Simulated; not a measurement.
# 1T-NbSSe bilayer, AA: dipole of the cell against applied field, fitted and tested on a withheld row

System: 1T-NbSSe bilayer, AA, 2 Se, 2 Nb and 2 S in the cell. Cell as run: a = 3.380, b = 3.380, c = 27.178 Å, angles 90.0, 90.0, 120.0°, 6 atoms. From the study “1T-NbSSe bilayer (AA) in a perpendicular field”.

Method: plane-wave DFT, PBE-D3(BJ), built-in PAW; response to a field along the normal, atoms held. The program's warnings: xc potential rough in thin density. There is no gap over 0.03 eV, with or without the field. The first relaxation ran with spin and lost its moment, and the later runs have none; other magnetic states were not tried. Spin-orbit coupling is left out.

The table, with one value held back:

```
applied field (V/Å)  dipole of the cell (e·Å)
               -0.3                   -0.2108
               -0.1                   -0.0875
                  0                   -0.0258
                0.1                         ?
                0.5                    0.2828
```

**Question.** Choose a law, fit it, and give the withheld dipole of the cell (applied field = 0.1 V/Å).

**Law.** In a weak field the induced dipole is proportional to the field, so the points should lie on a straight line whose intercept is the permanent dipole. In symbols, p = c0 + c1 F, with dipole of the cell in e·Å.

**Fit.** Least squares on 4 rows: the means are 0.025 for F and -0.010325 for the value; the sums about the means are Sxx = 0.3475 and Sxy = 0.214422. So c1 = Sxy/Sxx = 0.617043 and c0 = -0.010325 − c1 × 0.025 = -0.025751.

```
applied field (V/Å)  computed       fit  computed − fit
               -0.3   -0.2108  -0.21086         0.00006
               -0.1   -0.0875  -0.08746        -0.00004
                  0   -0.0258  -0.02575        -0.00005
                0.5    0.2828   0.28277         0.00003
```

The slope, 0.617 e Å²/V, is the response of the cell; times 14.40 eV Å it is a polarisability volume α of 8.89 Å³. Over the cell's area of 9.892 Å², 4πα/A = 11.3 Å, which in a slab model is d (1 − 1/ε).

**Prediction.** At applied field = 0.1 V/Å the law predicts 0.03595 e·Å. The computed value is 0.0358 e·Å, 0.00015 below the prediction. The row lies between fitted rows, so this is an interpolation. The miss is 3.2 times the rms residual of the fit, 0.00005.

Wall times in the study that this comes from, which may hold more runs than are used here (PBE-D3(BJ), NbSeS, 6 atoms, k-mesh 18×18×1, cutoff 420 eV), all on 4 threads of AMD EPYC 9R14 (Zen 4), shared host:

| run | runs | wall time |
| --- | --- | --- |
| SCF, bands and DOS | 2 | 19 s each |
| SCF and bands | 3 | 11 s each |

[Logs are printed without paths, hosts, clocks, repeated set-up lines and the standing remarks that a program may print on its own settings, such as how far it seeks lower states.]

[Hosts, paths, dates, database ids (printed as entryN), source tags and the programs' standing remarks are cut or masked in the printed files.]

[Maps of the electrostatic potential energy from the program leave out the sawtooth potential of an applied field or a dipole correction, so their vacuum need not be flat; planar profiles and work functions include it.]
